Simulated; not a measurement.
# Simulated STM of Cu(110)-(3x1)-In surface alloy

What would an STM show on Cu(110)-(3x1)-In surface alloy at several biases?

Program: an electronic-structure code. Level of theory: plane-wave DFT, PBEsol, built-in PAW, in the first sound run; inputs show where later runs differ. Results are calculated unless marked as measured.

This is a report of a sequence of runs, with most program output left out.

## (1) Set-up

The cell holds 15 atoms: 14 Cu and 1 In. Cell: a = 3.610 Å, b = 7.658 Å, c = 22.565 Å, α = 90.0°, β = 90.0°, γ = 90.0°. Vacuum lies along c.

## (2) Relaxation

The structure is relaxed first, because levels and dipoles at a surface follow the positions of the outer atoms.

Contents of input.yaml:

```yaml
crystal:
  lattice:
    - [3.61, 0.0, 0.0]
    - [0.0, 7.6579664403, 0.0]
    - [0.0, 0.0, 22.5653109602]
  atoms:
    - { symbol: Cu, position: [0.0, 0.0, 0.3766843725] }
    - { symbol: Cu, position: [0.0, 0.33333333, 0.3766843725] }
    - { symbol: Cu, position: [0.0, 0.66666667, 0.3766843725] }
    - { symbol: Cu, position: [0.5, 0.16666667, 0.4332458683] }
    - { symbol: Cu, position: [0.5, 0.5, 0.4332458683] }
    - { symbol: Cu, position: [0.5, 0.83333333, 0.4332458683] }
    - { symbol: Cu, position: [0.0, 0.0, 0.489807364] }
    - { symbol: Cu, position: [0.0, 0.33333333, 0.489807364] }
    - { symbol: Cu, position: [0.0, 0.66666667, 0.489807364] }
    - { symbol: Cu, position: [0.5, 0.16666667, 0.5463688598] }
    - { symbol: Cu, position: [0.5, 0.5, 0.5463688598] }
    - { symbol: Cu, position: [0.5, 0.83333333, 0.5463688598] }
    - { symbol: Cu, position: [0.0, 0.0, 0.6029303555] }
    - { symbol: Cu, position: [0.0, 0.33333333, 0.6029303555] }
    - { symbol: In, position: [0.0, 0.66666667, 0.6233156275] }
kpoints:
  mp_grid: { grid: [8, 4, 1] }
hamiltonian:
  xc: pbesol
scf:
  occupations: { method: fermi_dirac, width: 0.1 }
  convergence: { dr2_threshold: 1.0e-08 }
efield:
  axis: 3
  dipole_correction: true
  ramp_position: 0.97
  ramp_width: 0.06
relax:
  f_tol: 0.015
  max_steps: 90
  constraints: [{ sites: [0, 1, 2, 3, 4, 5] }]
output:
  write_potential: true
  write_density: true
  volumetric_format: npy
```

Launch:

```bash
$ dft run input.yaml --threads 4 --pin off --max-ram 6144MiB --backend cpu --events-out ev --progress --plain --runs-dir out
```

Wall time 3.5 min (4 threads of Arm Neoverse V2, shared host); peak memory 2.7 GiB; 14 min of CPU time.

The steps of the relaxation:

| step | energy less that of the first step (eV) | largest force component (eV/Å) |
| --- | --- | --- |
| 1 | 0.0000 | 0.6235 |
| 2 | -0.1356 | 0.3915 |
| 3 | -0.2032 | 0.0945 |
| 4 | -0.2066 | 0.0098 |

The run keeps the 4 symmetry operations that it works with, so distortions that break them were not tested.

The atoms that moved most (Å):

| atom | dx | dy | dz | length |
| --- | --- | --- | --- | --- |
| In15 | 0.000 | 0.000 | -0.267 | 0.267 |
| Cu13 | 0.000 | 0.050 | -0.207 | 0.213 |
| Cu14 | 0.000 | -0.050 | -0.207 | 0.213 |
| Cu7 | 0.000 | 0.007 | -0.087 | 0.088 |
| Cu8 | 0.000 | -0.007 | -0.087 | 0.088 |
| Cu12 | 0.000 | 0.038 | -0.069 | 0.079 |
| Cu11 | 0.000 | -0.038 | -0.069 | 0.079 |
| Cu9 | 0.000 | 0.000 | -0.070 | 0.070 |

This step gave:

* energy at zero smearing: -97762.2803 eV
* work function, upper face: 4.253 eV
* work function, lower face: 4.350 eV
* dipole along the normal: 0.01481 e·Å
* step between the vacuum levels: -0.09692 eV

The relaxation took 4 steps and lowered the energy by 0.21 eV; the largest force on the free atoms ends at 0.0098 eV/Å.

The work function of the upper face is 4.25 eV.

## (3) Band densities for the images

This step: plane-wave DFT, PBEsol, built-in PAW; Tersoff-Hamann images.

In the Tersoff-Hamann model the current follows the density of the states between the Fermi level and the bias, at the tip's place. That density is a faint tail, so the mesh is dense, empty bands are added and converged tightly, and narrow windows give the spectrum.

Contents of input.yaml:

```yaml
crystal:
  lattice:
    - [3.61, 0.0, 0.0]
    - [0.0, 7.6579664403, 0.0]
    - [0.0, 0.0, 22.5653109602]
  atoms:
    - { symbol: Cu, position: [0.0, 1.7e-09, 0.3766843725] }
    - { symbol: Cu, position: [0.0, 0.3333333317, 0.3766843725] }
    - { symbol: Cu, position: [0.0, 0.6666666667, 0.3766843725] }
    - { symbol: Cu, position: [0.5, 0.1666666667, 0.4332458683] }
    - { symbol: Cu, position: [0.5, 0.5000000017, 0.4332458683] }
    - { symbol: Cu, position: [0.5, 0.8333333317, 0.4332458683] }
    - { symbol: Cu, position: [0.0, 0.0008772374, 0.4859348538] }
    - { symbol: Cu, position: [0.0, 0.3324560959, 0.4859348538] }
    - { symbol: Cu, position: [0.0, 0.6666666667, 0.4867011038] }
    - { symbol: Cu, position: [0.5, 0.1666666667, 0.5436617862] }
    - { symbol: Cu, position: [0.5, 0.4950851691, 0.5432969338] }
    - { symbol: Cu, position: [0.5, 0.8382481642, 0.5432969338] }
    - { symbol: Cu, position: [0.0, 0.0064930181, 0.5937561282] }
    - { symbol: Cu, position: [0.0, 0.3268403152, 0.5937561282] }
    - { symbol: In, position: [0.0, 0.6666666667, 0.6114928975] }
kpoints:
  mp_grid: { grid: [16, 8, 1] }
hamiltonian:
  xc: pbesol
scf:
  occupations: { method: fermi_dirac, width: 0.05 }
  convergence: { dr2_threshold: 1.0e-09 }
  n_extra_bands: 30
efield:
  axis: 3
  dipole_correction: true
  ramp_position: 0.97
  ramp_width: 0.06
output:
  band_densities:
    - { e_range: [-0.1, 0] }
    - { e_range: [-0.5, 0] }
    - { e_range: [-1.0, 0] }
    - { e_range: [0, 0.1] }
    - { e_range: [0, 0.5] }
    - { e_range: [0, 1.0] }
    - { e_range: [-2.0, -1.8] }
    - { e_range: [-1.8, -1.6] }
    - { e_range: [-1.6, -1.4] }
    - { e_range: [-1.4, -1.2] }
    - { e_range: [-1.2, -1.0] }
    - { e_range: [-1.0, -0.8] }
    - { e_range: [-0.8, -0.6] }
    - { e_range: [-0.6, -0.4] }
    - { e_range: [-0.4, -0.2] }
    - { e_range: [-0.2, 0.0] }
    - { e_range: [0.0, 0.2] }
    - { e_range: [0.2, 0.4] }
    - { e_range: [0.4, 0.6] }
    - { e_range: [0.6, 0.8] }
    - { e_range: [0.8, 1.0] }
    - { e_range: [1.0, 1.2] }
    - { e_range: [1.2, 1.4] }
    - { e_range: [1.4, 1.6] }
    - { e_range: [1.6, 1.8] }
    - { e_range: [1.8, 2.0] }
  band_residual_tolerance: 0.0001
  dos: { projected: true, e_range: [-5, 4] }
  write_potential: true
  write_density: true
  volumetric_format: npy
```

The job ended after 4.5 min (4 threads; peak memory 5.4 GiB; 18 min of CPU time).

Numbers from this step:

```
energy at zero smearing        : -97762.2857 eV
work function, upper face      : 4.218 eV
work function, lower face      : 4.320 eV
dipole along the normal        : 0.01567 e·Å
decay constant at -0.1 V       : 1.083 Å⁻¹
decay constant at -0.5 V       : 1.179 Å⁻¹
decay constant at -1 V         : 1.213 Å⁻¹
decay constant at +0.1 V       : 1.215 Å⁻¹
decay constant at +0.5 V       : 1.042 Å⁻¹
decay constant at +1 V         : 1.047 Å⁻¹
step between the vacuum levels : -0.1026 eV
```

Tip height over the top atom over a1 and a2. Constant current at the density 8.069e-04 e/Å^3, sample bias +0.5 V.

Ten even steps from '_' (1.58 Å) to '@' (3.02 Å):
```
============------::::::::::::::::------==========
++++++++++++======------::::------======++++++++++
************++++++================++++++**********
############******++++++++++++++++******##########
%%%%%%%%%%########****************########%%%%%%%%
@@@@@@%%%%%%%%%%######********######%%%%%%%%%%@@@@
@@@@@@@@@@@@%%%%%%################%%%%%%@@@@@@@@@@
@@@@@@@@@@@@@@%%%%%%############%%%%%%@@@@@@@@@@@@
@@@@@@@@@@@@@@%%%%%%%%########%%%%%%%%@@@@@@@@@@@@
@@@@@@@@@@@@@@%%%%%%############%%%%%%@@@@@@@@@@@@
@@@@@@@@@@@@%%%%%%################%%%%%%@@@@@@@@@@
@@@@@@%%%%%%%%%%######********######%%%%%%%%%%@@@@
%%%%%%%%%%########****************########%%%%%%%%
############******++++++++++++++++******##########
************++++++================++++++**********
++++++++++++======------::::------======++++++++++
============------::::::::::::::::------==========
------------::::::::............::::::::----------
--------::::::::......________......::::::::------
::::::::::::........____________........::::::::::
::::::::::........________________........::::::::
::::::::::......____________________......::::::::
::::::::::......____________________......::::::::
::::::::::........________________........::::::::
::::::::::::........____________........::::::::::
--------::::::::......________......::::::::------
------------::::::::............::::::::----------
```
Columns: a1 from 0 to 0.96; rows upwards: a2 from 0 to 0.963.

Tip height over the top atom over a1 and a2. Constant current at the density 1.365e-03 e/Å^3, sample bias +1 V.

Ten even steps from '_' (1.73 Å) to '@' (3.01 Å):
```
============----::::............::::----==========
++++++++++======----::::::::::::----======++++++++
**********++++++====------------====++++++********
##########******++++============++++******########
%%%%%%%%######******++++++++++++******######%%%%%%
@@@@%%%%%%%%%%####******++++******####%%%%%%%%%%@@
@@@@@@@@@@%%%%%%####************####%%%%%%@@@@@@@@
@@@@@@@@@@@@%%%%%%####********####%%%%%%@@@@@@@@@@
@@@@@@@@@@@@%%%%%%######****######%%%%%%@@@@@@@@@@
@@@@@@@@@@@@%%%%%%####********####%%%%%%@@@@@@@@@@
@@@@@@@@@@%%%%%%####************####%%%%%%@@@@@@@@
@@@@%%%%%%%%%%####******++++******####%%%%%%%%%%@@
%%%%%%%%######******++++++++++++******######%%%%%%
##########******++++============++++******########
**********++++++====------------====++++++********
++++++++++======----::::::::::::----======++++++++
============----::::............::::----==========
======------::::::......____......::::::------====
----------::::::....____________....::::::--------
------::::::::......____________......::::::::----
::::::::::::......________________......::::::::::
::::::::::::......________________......::::::::::
::::::::::::......________________......::::::::::
::::::::::::......________________......::::::::::
------::::::::......____________......::::::::----
----------::::::....____________....::::::--------
======------::::::......____......::::::------====
```
Columns: a1 from 0 to 0.96; rows upwards: a2 from 0 to 0.963.

Tip height over the top atom over a1 and a2. Constant current at the density 6.358e-05 e/Å^3, sample bias +1 V.

Ten even steps from '_' (3.48 Å) to '@' (4.34 Å):
```
==============------------------------============
++++++++++++++========================++++++++++++
**************++++++++++++++++++++++++************
##############**********++++**********############
%%%%%%%%%%%%########************########%%%%%%%%%%
@@@@@@%%%%%%%%%%####################%%%%%%%%%%@@@@
@@@@@@@@@@@@%%%%%%%%%%########%%%%%%%%%%@@@@@@@@@@
@@@@@@@@@@@@@@%%%%%%%%%%%%%%%%%%%%%%%%@@@@@@@@@@@@
@@@@@@@@@@@@@@@@%%%%%%%%%%%%%%%%%%%%@@@@@@@@@@@@@@
@@@@@@@@@@@@@@%%%%%%%%%%%%%%%%%%%%%%%%@@@@@@@@@@@@
@@@@@@@@@@@@%%%%%%%%%%########%%%%%%%%%%@@@@@@@@@@
@@@@@@%%%%%%%%%%####################%%%%%%%%%%@@@@
%%%%%%%%%%%%########************########%%%%%%%%%%
##############**********++++**********############
**************++++++++++++++++++++++++************
++++++++++++++========================++++++++++++
==============------------------------============
--------------::::::::::::::::::::::::------------
------::::::::::....................::::::::::----
::::::::::..........____________..........::::::::
................____________________..............
............____________________________..........
............____________________________..........
................____________________..............
::::::::::..........____________..........::::::::
------::::::::::....................::::::::::----
--------------::::::::::::::::::::::::------------
```
Columns: a1 from 0 to 0.96; rows upwards: a2 from 0 to 0.963.

Tip height over the top atom over a1 and a2. Constant current at the density 7.633e-06 e/Å^3, sample bias -0.5 V.

Ten even steps from '_' (3.41 Å) to '@' (4.37 Å):
```
==========----------::::::::::::----------========
++++++++++==========------------==========++++++++
************++++++++++========++++++++++**********
############**********++++++++**********##########
%%%%%%%%%%##########************##########%%%%%%%%
@@@@@@%%%%%%%%%%%%################%%%%%%%%%%%%@@@@
@@@@@@@@@@@@%%%%%%%%%%%%%%%%%%%%%%%%%%%%@@@@@@@@@@
@@@@@@@@@@@@@@@@%%%%%%%%%%%%%%%%%%%%@@@@@@@@@@@@@@
@@@@@@@@@@@@@@@@%%%%%%%%%%%%%%%%%%%%@@@@@@@@@@@@@@
@@@@@@@@@@@@@@@@%%%%%%%%%%%%%%%%%%%%@@@@@@@@@@@@@@
@@@@@@@@@@@@%%%%%%%%%%%%%%%%%%%%%%%%%%%%@@@@@@@@@@
@@@@@@%%%%%%%%%%%%################%%%%%%%%%%%%@@@@
%%%%%%%%%%##########************##########%%%%%%%%
############**********++++++++**********##########
************++++++++++========++++++++++**********
++++++++++==========------------==========++++++++
==========----------::::::::::::----------========
----------::::::::::............::::::::::--------
::::::::::::..........________..........::::::::::
::::............____________________............::
..............________________________............
............____________________________..........
............____________________________..........
..............________________________............
::::............____________________............::
::::::::::::..........________..........::::::::::
----------::::::::::............::::::::::--------
```
Columns: a1 from 0 to 0.96; rows upwards: a2 from 0 to 0.963.

Density over a1 and a2. Constant height 4 Å over the top atom, sample bias -1 V.

Values in units of 1e-5 e/Å³, 12 rows by 16 columns, each cell a mean:
```
1.0 1.0 1.0 0.9 0.9 0.8 0.8 0.8 0.8 0.8 0.8 0.9 0.9 1.0 1.0 1.0
1.5 1.5 1.4 1.3 1.3 1.2 1.1 1.0 1.0 1.1 1.1 1.2 1.3 1.4 1.5 1.5
2.1 2.1 2.0 1.9 1.7 1.6 1.5 1.4 1.4 1.4 1.5 1.6 1.8 1.9 2.0 2.1
2.5 2.5 2.3 2.2 2.0 1.8 1.7 1.6 1.6 1.6 1.7 1.9 2.1 2.2 2.4 2.5
2.4 2.3 2.2 2.1 1.9 1.8 1.6 1.5 1.5 1.6 1.7 1.8 2.0 2.1 2.3 2.3
1.8 1.8 1.7 1.6 1.5 1.4 1.3 1.2 1.2 1.3 1.3 1.4 1.5 1.7 1.8 1.8
1.3 1.3 1.2 1.1 1.1 1.0 0.9 0.9 0.9 0.9 1.0 1.0 1.1 1.2 1.2 1.3
0.9 0.9 0.9 0.8 0.8 0.7 0.7 0.7 0.7 0.7 0.7 0.8 0.8 0.8 0.9 0.9
0.7 0.7 0.7 0.7 0.6 0.6 0.6 0.6 0.6 0.6 0.6 0.6 0.7 0.7 0.7 0.7
0.7 0.7 0.6 0.6 0.6 0.6 0.6 0.6 0.6 0.6 0.6 0.6 0.6 0.6 0.7 0.7
0.7 0.7 0.7 0.6 0.6 0.6 0.6 0.6 0.6 0.6 0.6 0.6 0.6 0.6 0.7 0.7
0.8 0.8 0.7 0.7 0.7 0.7 0.6 0.6 0.6 0.6 0.6 0.7 0.7 0.7 0.8 0.8
```
Columns: a1 from 0 to 0.96; rows upwards: a2 from 0 to 0.963.

[end of part 1 of 2]

[Logs are printed without paths, hosts, clocks, repeated set-up lines and the standing remarks that a program may print on its own settings, such as how far it seeks lower states.]

[Hosts, paths, dates, database ids (printed as entryN), source tags and the programs' standing remarks are cut or masked in the printed files.]
